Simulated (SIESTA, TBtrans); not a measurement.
# 21 atomic layers of ZnSe(001), Se-terminated, between Ag(100) leads (relaxed at zero bias, lead layers held): electron transport, part 2 of 3

Which level of theory is enough for the transmission of 21 atomic layers of ZnSe(001), Se-terminated, between Ag(100) leads (relaxed at zero bias, lead layers held)? The current runs along the third cell vector; the first and last atoms are layers of the leads.

SIESTA 5.4.2 and TBtrans 5.4.2; PBE, numerical atomic orbitals (DZP), PseudoDojo norm-conserving files converted to PSML; other levels are named step by step (the session's first sound run).

So far. Step 2 (Relaxing the channel): The path lists 4 of the run's 5 geometries; the energy of the last one is missing from the table. From the first geometry to the last the energy changes by -0.135 eV. Step 3 (Bulk run of the lead): SIESTA lists orbital radii in bohr. The longest on the lead's atoms, 6.90 bohr, is 3.65 Å, so two such orbitals overlap up to 7.30 Å; the nearest atoms of layers two apart are 10.58 Å apart.

## (4) The junction at zero bias, case PBE, DZP, periodic

This step: PBE, numerical atomic orbitals (DZP), PseudoDojo norm-conserving files converted to PSML; periodic run of the junction (SIESTA 5.4.2).

System of this step: 21 atomic layers of ZnSe(001), Se-terminated, between Ag(100) leads as built, then relaxed. The cell holds 47 atoms: 26 Ag, 11 Se and 10 Zn. Cell: a = 4.150 Å, b = 4.150 Å, c = 56.568 Å, α = 90.0°, β = 90.0°, γ = 90.0°. Regions: left electrode layer, 8 atoms (8 Ag); scattering region, 31 atoms (10 Ag, 11 Se and 10 Zn); right electrode layer, 8 atoms (8 Ag). The structure's axis is c.

The junction runs as a periodic cell, and its Hamiltonian is saved for the transmission.

File DEV.fdf:

```
SystemLabel DEV
NumberOfAtoms 47
NumberOfSpecies 3
%block ChemicalSpeciesLabel
  1 47 Ag
  2 34 Se
  3 30 Zn
%endblock ChemicalSpeciesLabel
LatticeConstant 1.0 Ang
%block LatticeVectors
  4.150000 0.000000 0.000000
  0.000000 4.150000 0.000000
  0.000000 0.000000 56.567674
%endblock LatticeVectors
AtomicCoordinatesFormat Ang
%block AtomicCoordinatesAndAtomicSpecies
  0.000000 0.000000 1.037500 1
  2.075000 2.075000 1.037500 1
  2.075000 0.000000 3.112500 1
  0.000000 2.075000 3.112500 1
  0.000000 0.000000 5.187500 1
  2.075000 2.075000 5.187500 1
  2.075000 0.000000 7.262500 1
  0.000000 2.075000 7.262500 1
  0.000000 -0.000000 9.310821 1
  2.075000 2.075000 9.313706 1
  2.075000 -0.000000 11.290867 1
  -0.000000 2.075000 11.426875 1
  0.000000 0.000000 13.254720 2
  2.075000 0.000000 14.657506 3
  2.075000 2.075000 16.017267 2
  0.000000 2.075000 17.408554 3
  -0.000000 -0.000000 18.806987 2
  2.075000 -0.000000 20.213543 3
  2.075000 2.075000 21.617080 2
  -0.000000 2.075000 23.025498 3
  0.000000 -0.000000 24.430637 2
  2.075000 -0.000000 25.840362 3
  2.075000 2.075000 27.248518 2
  -0.000000 2.075000 28.655367 3
  0.000000 -0.000000 30.063210 2
  2.075000 0.000000 31.467346 3
  2.075000 2.075000 32.872901 2
  0.000000 2.075000 34.275297 3
  -0.000000 0.000000 35.681232 2
  2.075000 0.000000 37.080439 3
  2.075000 2.075000 38.471442 2
  -0.000000 2.075000 39.831929 3
  -0.000000 -0.000000 41.236869 2
  2.075000 0.000000 43.063258 1
  0.000000 2.075000 43.201430 1
  0.000000 -0.000000 45.180995 1
  2.075000 2.075000 45.178465 1
  2.075000 0.000000 47.240052 1
  -0.000000 2.075000 47.242526 1
  0.000000 0.000000 49.305174 1
  2.075000 2.075000 49.305174 1
  2.075000 0.000000 51.380174 1
  0.000000 2.075000 51.380174 1
  0.000000 0.000000 53.455174 1
  2.075000 2.075000 53.455174 1
  2.075000 0.000000 55.530174 1
  0.000000 2.075000 55.530174 1
%endblock AtomicCoordinatesAndAtomicSpecies
XC.Functional GGA
XC.Authors PBE
PAO.BasisSize DZP
PAO.EnergyShift 0.01 Ry
PAO.SplitNorm 0.15
Mesh.Cutoff 300 Ry
ElectronicTemperature 300 K
Spin non-polarized
MaxSCFIterations 200
SCF.MustConverge true
SCF.DM.Tolerance 0.0001
SCF.H.Tolerance 0.001 eV
SCF.Mixer.Method Pulay
SCF.Mixer.Weight 0.05
SCF.Mixer.History 10
WriteMullikenPop 1
%block kgrid.MonkhorstPack
  6 0 0 0.0
  0 6 0 0.0
  0 0 2 0.0
%endblock kgrid.MonkhorstPack
%block TS.Elecs
  Left
  Right
%endblock TS.Elecs
%block TS.Elec.Left
  HS ELEC.TSHS
  DM-init bulk
  chemical-potential Left
  semi-inf-direction -A3
  electrode-position 1
  bulk true
  Eta 0.0001 eV
  Out-of-core true
  tbt.Out-of-core false
%endblock TS.Elec.Left
%block TS.Elec.Right
  HS ELEC.TSHS
  DM-init bulk
  chemical-potential Right
  semi-inf-direction +A3
  electrode-position end -1
  bulk true
  Eta 0.0001 eV
  Out-of-core true
  tbt.Out-of-core false
%endblock TS.Elec.Right
%block TS.ChemPots
  Left
  Right
%endblock TS.ChemPots
%block TS.ChemPot.Left
  mu V/2
  contour.eq
    begin
      C-Left
      T-Left
    end
%endblock TS.ChemPot.Left
%block TS.Contour.C-Left
  part circle
  from -150.0 eV + V/2 to -10 kT + V/2
  points 40
  method g-legendre
%endblock TS.Contour.C-Left
%block TS.Contour.T-Left
  part tail
  from prev to inf
  points 10
  method g-fermi
%endblock TS.Contour.T-Left
%block TS.ChemPot.Right
  mu -V/2
  contour.eq
    begin
      C-Right
      T-Right
    end
%endblock TS.ChemPot.Right
%block TS.Contour.C-Right
  part circle
  from -150.0 eV - V/2 to -10 kT - V/2
  points 40
  method g-legendre
%endblock TS.Contour.C-Right
%block TS.Contour.T-Right
  part tail
  from prev to inf
  points 10
  method g-fermi
%endblock TS.Contour.T-Right
TS.Elecs.Neglect.Principal true
TS.Contours.Eq.Pole 2.5 eV
%block TS.Contours.nEq
  neq
%endblock TS.Contours.nEq
%block TS.Contour.nEq.neq
  part line
  from -|V|/2 - 5 kT to |V|/2 + 5 kT
  delta 0.02 eV
  method mid-rule
%endblock TS.Contour.nEq.neq
Diag.ParallelOverK true
SaveElectrostaticPotential true
DM.UseSaveDM true
SolutionMethod diagon
TS.HS.Save true
```

On the command line:

```sh
$ OMP_NUM_THREADS=1 mpirun -n 4 siesta DEV.fdf > periodic.scf0.out
```

Output:

```text
[set-up: chosen lines alone; mixer, timer, moment and ruler lines and repeats of a warning are left out throughout]
                           *  WELCOME TO SIESTA  *
reinit: Reading from file DEV.fdf
reinit: System Label: DEV
Semicore shell(s) with  8 electrons included in the valence for Ag
Semicore shell(s) with 10 electrons included in the valence for Se
Semicore shell(s) with  8 electrons included in the valence for Zn
# WARNING: This information might be incomplete!
siesta: System type = bulk
initatomlists: Number of atoms, orbitals, and projectors:     47   882   846
redata: Spin configuration                          = none
redata: Mesh Cutoff                                 =   300.0000 Ry
redata: Max. number of SCF Iter                     =      200
Total number of electrons:   870.000000
siesta: k-grid: Number of k-points = 46
Attempting to read DM from file... Failed...
InitMesh: MESH = 48 x 48 x 600 = 1382400
InitMesh: Mesh cutoff (required, used) =   300.000   310.934 Ry
[...]
iscf     Eharris(eV)        E_KS(eV)     FreeEng(eV)     dDmax    Ef(eV) dHmax(eV)
   scf:    1  -201765.310037  -202444.266867  -202444.323344  1.491988 -0.181620 82.550918
   scf:    2  -194818.368814  -200144.791966  -200144.837922  2.864580 -0.043268401.203238
   scf:    3  -202698.678802  -202612.744422  -202612.764268  3.046917 -0.513881 26.945348
   scf:    4  -202672.997178  -202652.236084  -202652.257664  0.136607 -0.711810 37.233844
   scf:    5  -202756.591976  -202729.923143  -202729.938065  0.374039 -1.428117 44.241839
   scf:    6  -202776.469393  -202766.015538  -202766.029498  0.111869 -1.638215 17.301577
   scf:    7  -202791.866348  -202779.981916  -202779.994725  0.118656 -1.814204 13.122923
   scf:    8  -202796.205089  -202789.844165  -202789.861128  0.155061 -2.064074  6.648695
   scf:    9  -202791.630993  -202790.857886  -202790.874832  0.027297 -2.110659  3.753519
   scf:   10  -202791.264155  -202791.267233  -202791.284249  0.034043 -2.171269  1.207848
   scf:   11  -202791.292036  -202791.319988  -202791.335957  0.021958 -2.197750  1.464229
   scf:   12  -202791.380629  -202791.362697  -202791.378955  0.009005 -2.225459  0.651945
   scf:   13  -202791.342986  -202791.361538  -202791.378014  0.005573 -2.244673  0.790142
   scf:   14  -202791.381219  -202791.380947  -202791.397248  0.016290 -2.270090  0.215034
   scf:   15  -202791.384321  -202791.383008  -202791.399371  0.001081 -2.272269  0.153510
   scf:   16  -202791.385579  -202791.384616  -202791.400953  0.003362 -2.280871  0.092640
   scf:   17  -202791.384837  -202791.384910  -202791.401282  0.001362 -2.279837  0.068454
   scf:   18  -202791.384989  -202791.385022  -202791.401397  0.001281 -2.282409  0.077036
   scf:   19  -202791.385128  -202791.385124  -202791.401508  0.000836 -2.285448  0.034951
   scf:   20  -202791.385138  -202791.385136  -202791.401529  0.000460 -2.287059  0.029781
   scf:   21  -202791.385182  -202791.385165  -202791.401566  0.000561 -2.288424  0.034830
   scf:   22  -202791.385273  -202791.385230  -202791.401626  0.000950 -2.290190  0.009840
   scf:   23  -202791.385242  -202791.385238  -202791.401633  0.000400 -2.290998  0.007268
   scf:   24  -202791.385240  -202791.385239  -202791.401635  0.000097 -2.291265  0.005331
   scf:   25  -202791.385241  -202791.385240  -202791.401636  0.000085 -2.291505  0.003062
   scf:   26  -202791.385242  -202791.385241  -202791.401637  0.000066 -2.291455  0.001196
   scf:   27  -202791.385241  -202791.385241  -202791.401637  0.000019 -2.291465  0.000741
SCF Convergence by DM+H criterion
max |DM_out - DM_in|         :     0.0000186299
max |H_out - H_in|      (eV) :     0.0007410401
SCF cycle converged after 27 iterations
[...]
siesta: E_KS(eV) =          -202791.3852
[...]
Max    0.153403    constrained
[...]
siesta: Final energy (eV):
siesta:  Band Struct. =  -30433.559264
siesta:       Kinetic =   86278.337864
siesta:       Hartree =  212564.636721
siesta:         Edftu =       0.000000
siesta:       Eso     =       0.000000
siesta:    Ext. field =       0.000000
siesta:         Exch. =  -28171.670513
siesta:         Corr. =   -1587.158815
siesta:     Bulk bias =       0.000000
siesta:   Exch.-corr. =  -29758.829328
siesta:  Ion-electron = -516128.369173
siesta:       Ion-ion =   44252.838675
siesta:       Ekinion =       0.000000
siesta: D3 dispersion =       0.000000
siesta:         Total = -202791.385241
siesta:         Fermi =      -2.291465
[...]
WARNING: BASIS_ENTHALPY and BASIS_HARRIS_ENTHALPY files are deprecated. They will be removed in future releases.
[...]
Job completed
Job completed
```

Wall time 15 min (4 MPI ranks of Arm Neoverse V1, shared host); peak memory 1.6 GiB.

Numbers from this step:

| Item | Value |
| --- | --- |
| free energy | -202791.4016 eV |
| Fermi energy | -2.291 eV |
| orbitals | 882 |
| lead step | -0.01601 eV |

This run is periodic; the leads' self-energies come in only at the next step. Counted from each run's Fermi level, the end layer's on-site energies lie 0.016 eV from those of the bulk electrode, a small step on average.

## (5) T(E) at 0 V, case PBE, DZP, periodic

This step: PBE, numerical atomic orbitals (DZP), PseudoDojo norm-conserving files converted to PSML; Hamiltonian of the periodic cell between leads' self-energies (TBtrans 5.4.2).

With the Hamiltonian fixed, the transmission follows on an energy grid along the real axis; no further self-consistency is needed.

File TBT.fdf:

```
TS.Voltage 0 eV
TBT.HS DEV.TSHS
%block TBT.k
  8 0 0 0.0
  0 8 0 0.0
  0 0 1 0.0
%endblock TBT.k
%block TBT.Contour.line
  from -1.02 eV to 1.02 eV
  delta 0.04 eV
  method mid-rule
%endblock TBT.Contour.line
TBT.T.Bulk true
TBT.DOS.Gf true
TBT.T.Eig 3
TBT.Elecs.Eta 0.0001 eV
%include DEV.fdf
```

On the command line:

```sh
$ OMP_NUM_THREADS=1 mpirun -n 4 tbtrans TBT.fdf > periodic.tbt0.out
```

Output:

```text
[set-up: chosen lines alone; mixer, timer, moment and ruler lines and repeats of a warning are left out throughout]
                           *  WELCOME TO TBtrans  *
reinit: Reading from file TBT.fdf
reinit: System Label: DEV
tbt: Number of transport k-points = 34
tbt: Electronic temperature (reference)             =  300.0000 K
tbt: No applied bias
tbt:           >> Electrodes <<
tbt: >> Left
tbt:   Chemical shift                               =    0.000000 eV
tbt:   Electronic temperature                       =  300.000000 K
tbt:   Electrode self-energy imaginary Eta          =  0.1000E-03 eV
tbt: >> Right
tbt:   Chemical shift                               =    0.000000 eV
tbt:   Electronic temperature                       =  300.000000 K
tbt:   Electrode self-energy imaginary Eta          =  0.1000E-03 eV
ts:              >> TBtrans contour <<
 Left principal cell is perfect!
 Right principal cell is perfect!
Region (31): [A]-device
  [ 9 -- 39 ]
  [ 1 -- 8 ]
  [ 9 -- 14 ]
  [ 40 -- 47 ]
  [ 33 -- 39 ]
Region (7): [TRI] device region
tbt: [memory] sum of electrode and sparse: 13.449 MB
tbt: Estimated file size of DEV.TBT.nc: 5.883 MB
[...]
Currents (ensure entire Fermi function window):
Left -> Right, V [V] / I [A]:  0.00000     V /  0.00000     A
Left -> Right, V [V] / P [W]:  0.00000     V /  0.00000     W
```

The job ended after 2.9 min (4 MPI ranks; peak memory 0.24 GiB).

This step gave:

```
transmission at the Fermi level : 4.49e-4
open channels of the lead       : 1.828
conductance                     : 4.69e-4 G₀
conductance per area            : 2.11e11 S/m²
thermopower                     : -33.94 μV/K
```

One spin. The transmission by energy, zero at the Fermi level:

| energy (eV) | transmission |
| --- | --- |
| -1.000 | 0.00637 |
| -0.920 | 0.00207 |
| -0.800 | 8.8e-4 |
| -0.720 | 5.7e-4 |
| -0.600 | 3.5e-4 |
| -0.520 | 2.9e-4 |
| -0.440 | 2.5e-4 |
| -0.320 | 2.3e-4 |
| -0.240 | 2.4e-4 |
| -0.160 | 2.8e-4 |
| -0.040 | 3.8e-4 |
| 0.000 | 4.5e-4 |
| 0.040 | 5.4e-4 |
| 0.160 | 0.00112 |
| 0.240 | 0.00220 |
| 0.320 | 0.00517 |
| 0.440 | 0.0154 |
| 0.520 | 0.0127 |
| 0.600 | 0.00887 |
| 0.720 | 0.00749 |
| 0.800 | 0.00854 |
| 0.920 | 0.0133 |
| 1.000 | 0.0194 |

At the mean Fermi level; k in fractions of b1, b2. Transmission by k:

| k1 | k2 | weight | t |
| --- | --- | --- | --- |
| -0.375 | 0 | 0.03125 | 1.40e-6 |
| -0.25 | 0 | 0.03125 | 1.01e-6 |
| -0.125 | 0 | 0.03125 | 4.17e-7 |
| 0 | 0 | 0.01562 | 0.02875 |
| 0.5 | 0 | 0.01562 | 1.80e-6 |
| -0.375 | 0.125 | 0.03125 | 3.20e-9 |
| -0.25 | 0.125 | 0.03125 | 7.20e-9 |
| -0.125 | 0.125 | 0.03125 | 1.76e-8 |
| 0 | 0.125 | 0.03125 | 4.17e-7 |
| 0.125 | 0.125 | 0.03125 | 1.76e-8 |
| 0.25 | 0.125 | 0.03125 | 7.20e-9 |
| 0.375 | 0.125 | 0.03125 | 3.20e-9 |
| 0.5 | 0.125 | 0.03125 | 1.76e-9 |
| -0.375 | 0.25 | 0.03125 | 1.05e-11 |
| -0.25 | 0.25 | 0.03125 | 5.18e-13 |
| -0.125 | 0.25 | 0.03125 | 7.14e-9 |
| 0 | 0.25 | 0.03125 | 9.92e-7 |
| 0.125 | 0.25 | 0.03125 | 7.14e-9 |
| 0.25 | 0.25 | 0.03125 | 5.18e-13 |
| 0.375 | 0.25 | 0.03125 | 1.05e-11 |
| 0.5 | 0.25 | 0.03125 | 1.79e-11 |
| -0.375 | 0.375 | 0.03125 | 1.48e-10 |
| -0.25 | 0.375 | 0.03125 | 1.06e-11 |
| -0.125 | 0.375 | 0.03125 | 3.25e-9 |
| 0 | 0.375 | 0.03125 | 1.41e-6 |
| 0.125 | 0.375 | 0.03125 | 3.25e-9 |
| 0.25 | 0.375 | 0.03125 | 1.06e-11 |
| 0.375 | 0.375 | 0.03125 | 1.48e-10 |
| 0.5 | 0.375 | 0.03125 | 1.68e-10 |
| -0.375 | 0.5 | 0.03125 | 1.69e-10 |
| -0.25 | 0.5 | 0.03125 | 1.76e-11 |
| -0.125 | 0.5 | 0.03125 | 1.74e-9 |
| 0 | 0.5 | 0.01562 | 1.78e-6 |
| 0.5 | 0.5 | 0.01562 | 4.05e-10 |

Mulliken DOS an atom, one spin over height of the atomic layer and energy from the Fermi level.

log10 of the mean of each cell in states/eV. Values, 12 rows by 16 columns:
```
-0.3 -0.8 -1.5 -1.9 -2.2 -2.4 -2.4 -2.4 -2.4 -2.4 -2.3 -2.1 -1.8 -1.3 -1.0 -1.0
-0.9 -1.2 -1.7 -2.2 -2.5 -2.8 -2.9 -3.0 -2.9 -2.8 -2.7 -2.3 -1.8 -1.4 -1.0 -0.8
-1.0 -1.2 -1.7 -2.2 -2.6 -2.8 -2.8 -2.9 -2.8 -2.8 -2.7 -2.4 -1.9 -1.4 -1.0 -0.9
-1.0 -1.2 -1.7 -2.2 -2.4 -2.5 -2.6 -2.6 -2.5 -2.5 -2.5 -2.3 -1.8 -1.3 -1.0 -0.9
-1.0 -1.1 -1.7 -2.3 -2.6 -2.9 -3.0 -3.1 -3.0 -2.9 -2.8 -2.4 -1.9 -1.3 -1.0 -0.9
-0.9 -1.1 -1.7 -2.3 -2.7 -3.2 -3.4 -3.5 -3.4 -3.3 -3.0 -2.5 -1.9 -1.3 -1.0 -0.9
-0.9 -1.1 -1.7 -2.3 -2.8 -3.2 -3.6 -3.7 -3.6 -3.4 -3.1 -2.5 -1.8 -1.3 -1.0 -0.9
-0.9 -1.1 -1.7 -2.3 -2.7 -3.2 -3.6 -3.7 -3.7 -3.4 -3.1 -2.4 -1.8 -1.3 -1.0 -0.8
-0.9 -1.1 -1.7 -2.2 -2.7 -3.1 -3.5 -3.7 -3.6 -3.4 -3.0 -2.4 -1.8 -1.3 -1.0 -0.9
-1.0 -1.0 -1.6 -2.2 -2.6 -3.0 -3.4 -3.5 -3.5 -3.2 -2.9 -2.3 -1.7 -1.2 -1.0 -0.9
-0.9 -0.6 -1.4 -2.0 -2.3 -2.7 -3.1 -3.2 -3.2 -2.9 -2.6 -2.0 -1.5 -0.7 -0.8 -1.0
-0.9 -0.5 -1.1 -1.4 -1.6 -1.7 -2.0 -2.1 -2.1 -2.0 -1.7 -1.4 -1.1 -0.6 -0.7 -1.0
```
Columns: height of the atomic layer (Å) from 9.31 to 47.2 (not evenly spaced); rows upwards: energy from the Fermi level (eV) from -1 to 1.

One spin. Table of open channels of the lead by energy, zero at the Fermi level:

energy (eV), open channels of the lead and a bar from the least value:
```
   -1.000       1.52 
   -0.920       1.58 ####
   -0.880       1.58 ####
   -0.800       1.58 ####
   -0.720       1.58 ####
   -0.640       1.58 ####
   -0.600       1.70 ###########
   -0.520       1.76 ###############
   -0.440       1.76 ###############
   -0.360       1.89 ######################
   -0.320       1.89 ######################
   -0.240       1.83 ###################
   -0.160       1.83 ###################
   -0.120       1.83 ###################
   -0.040       1.83 ###################
    0.000       1.83 ###################
    0.040       1.83 ###################
    0.120       1.83 ###################
    0.160       1.83 ###################
    0.240       1.95 ##########################
    0.320       1.95 ##########################
    0.360       1.95 ##########################
    0.440       1.95 ##########################
    0.520       1.95 ##########################
    0.600       1.83 ###################
    0.640       1.83 ###################
    0.720       1.83 ###################
    0.800       2.01 ##############################
    0.880       2.01 ##############################
    0.920       1.77 ###############
    1.000       1.77 ###############
```

One spin; device region. Table of density of states, device by energy, zero at the Fermi level; read off at these points:

energy (eV), density of states, device (states/eV) and a bar from the least value:
```
   -1.000       2.91 ########
   -0.960       4.11 ##############
   -0.920       2.05 ####
   -0.800       3.16 #########
   -0.720       1.46 #
   -0.600       1.27 
   -0.520       1.56 #
   -0.440       1.47 #
   -0.320       1.72 ##
   -0.240       1.50 #
   -0.160       1.47 #
   -0.040       1.41 #
    0.000       1.50 #
    0.040       1.38 
    0.160       1.33 
    0.240       1.37 
    0.320       1.40 #
    0.440       1.41 #
    0.520       1.34 
    0.600       1.29 
    0.720       1.33 
    0.800       1.62 ##
    0.920       7.55 ##############################
    1.000       1.33
```

Eigenchannel transmission, channel 1 against energy, zero at the Fermi level:

energy (eV), eigenchannel transmission, channel 1 and a bar:
```
   -1.000     0.0064 ##########
   -0.920     0.0021 ###
   -0.800     0.0009 #
   -0.720     0.0006 #
   -0.600     0.0004 
   -0.520     0.0003 
   -0.440     0.0002 
   -0.320     0.0002 
   -0.240     0.0002 
   -0.160     0.0003 
   -0.040     0.0004 
    0.000     0.0004 
    0.040     0.0005 
    0.160     0.0011 #
    0.240     0.0022 ###
    0.320     0.0052 ########
    0.440     0.0154 ########################
    0.520     0.0127 ###################
    0.600     0.0089 ##############
    0.720     0.0075 ###########
    0.800     0.0085 #############
    0.920     0.0133 ####################
    1.000     0.0194 ##############################
```

The conductance is 4.7e-4 G0. At the Fermi level one eigenchannel carries it, with T = 4.5e-4 (means over the transverse mesh). The thermopower is negative, since T(E) rises through the Fermi level. A single transverse k-point gives 100 % of T at the Fermi level, so the value hangs on the mesh. By hand: With G0 = 2e²/h = 77.48 µS, G = 4.7e-4 × 77.48 µS = 0.0363 µS, a resistance of 27.5 MΩ a cell. Mott's formula S = −(π²k²T/3e) d ln T/dE has the factor 7.33 µV/K × eV at 300 K; T(−0.05 eV) = 3.72e-4 and T(+0.05 eV) = 5.71e-4 give a slope of 4.28 per eV and S ≈ -31.4 µV/K, against -33.9 from the full integral. Per area that is a resistance of 4.74 Ω µm². The largest transmission lies at normal incidence, 0.029.

## (6) The junction at zero bias, case basis SZP

This step: PBE, numerical atomic orbitals (SZP), PseudoDojo norm-conserving files converted to PSML; periodic run of the junction (SIESTA 5.4.2).

Changed here: basis SZP. A smaller basis is cheaper as a rule and a larger one more complete; the conductance shows what that is worth. The electrode was run again at this level first.

Edit DEV.fdf of step 4 so:

```diff
@@ -66,3 +66,3 @@
 XC.Authors PBE
-PAO.BasisSize DZP
+PAO.BasisSize SZP
 PAO.EnergyShift 0.01 Ry
```

On the command line:

```sh
$ OMP_NUM_THREADS=1 mpirun -n 4 siesta DEV.fdf > szp.scf0.out
```

Output:

```text
[...]
initatomlists: Number of atoms, orbitals, and projectors:     47   622   846
siesta: k-grid: Number of k-points = 46
Attempting to read DM from file... Failed...
InitMesh: MESH = 48 x 48 x 600 = 1382400
[...]
iscf     Eharris(eV)        E_KS(eV)     FreeEng(eV)     dDmax    Ef(eV) dHmax(eV)
[...]
scf:   28  -202777.003992  -202777.003983  -202777.022005  0.000151 -2.139765  0.002821
   scf:   29  -202777.003992  -202777.003988  -202777.022010  0.000105 -2.139537  0.002441
   scf:   30  -202777.003989  -202777.003989  -202777.022010  0.000035 -2.139457  0.001784
   scf:   31  -202777.003989  -202777.003989  -202777.022011  0.000028 -2.139394  0.000654
[...]
SCF Convergence by DM+H criterion
max |DM_out - DM_in|         :     0.0000277073
max |H_out - H_in|      (eV) :     0.0006535772
SCF cycle converged after 31 iterations
siesta:         Total = -202777.003989
siesta:         Fermi =      -2.139394
Job completed
```

Elapsed: 7 min, on 4 MPI ranks; peak memory 1.4 GiB.

Numbers from this step:

| Property | Result |
| --- | --- |
| free energy | -202777.0220 eV |
| Fermi energy | -2.139 eV |
| orbitals | 622 |
| lead step | -0.01620 eV |

Counted from each run's Fermi level, the end layer's on-site energies lie 0.016 eV from those of the bulk electrode, a small step on average.

(Continued in part 3 of 3.)

[Logs are printed without paths, hosts, clocks, repeated set-up lines and the standing remarks that a program may print on its own settings, such as how far it seeks lower states.]

[Hosts, paths, dates, database ids (printed as entryN), source tags and the programs' standing remarks are cut or masked in the printed files.]

[The hand estimate by Mott's formula is printed only where it lies within 25 % of the full integral.]
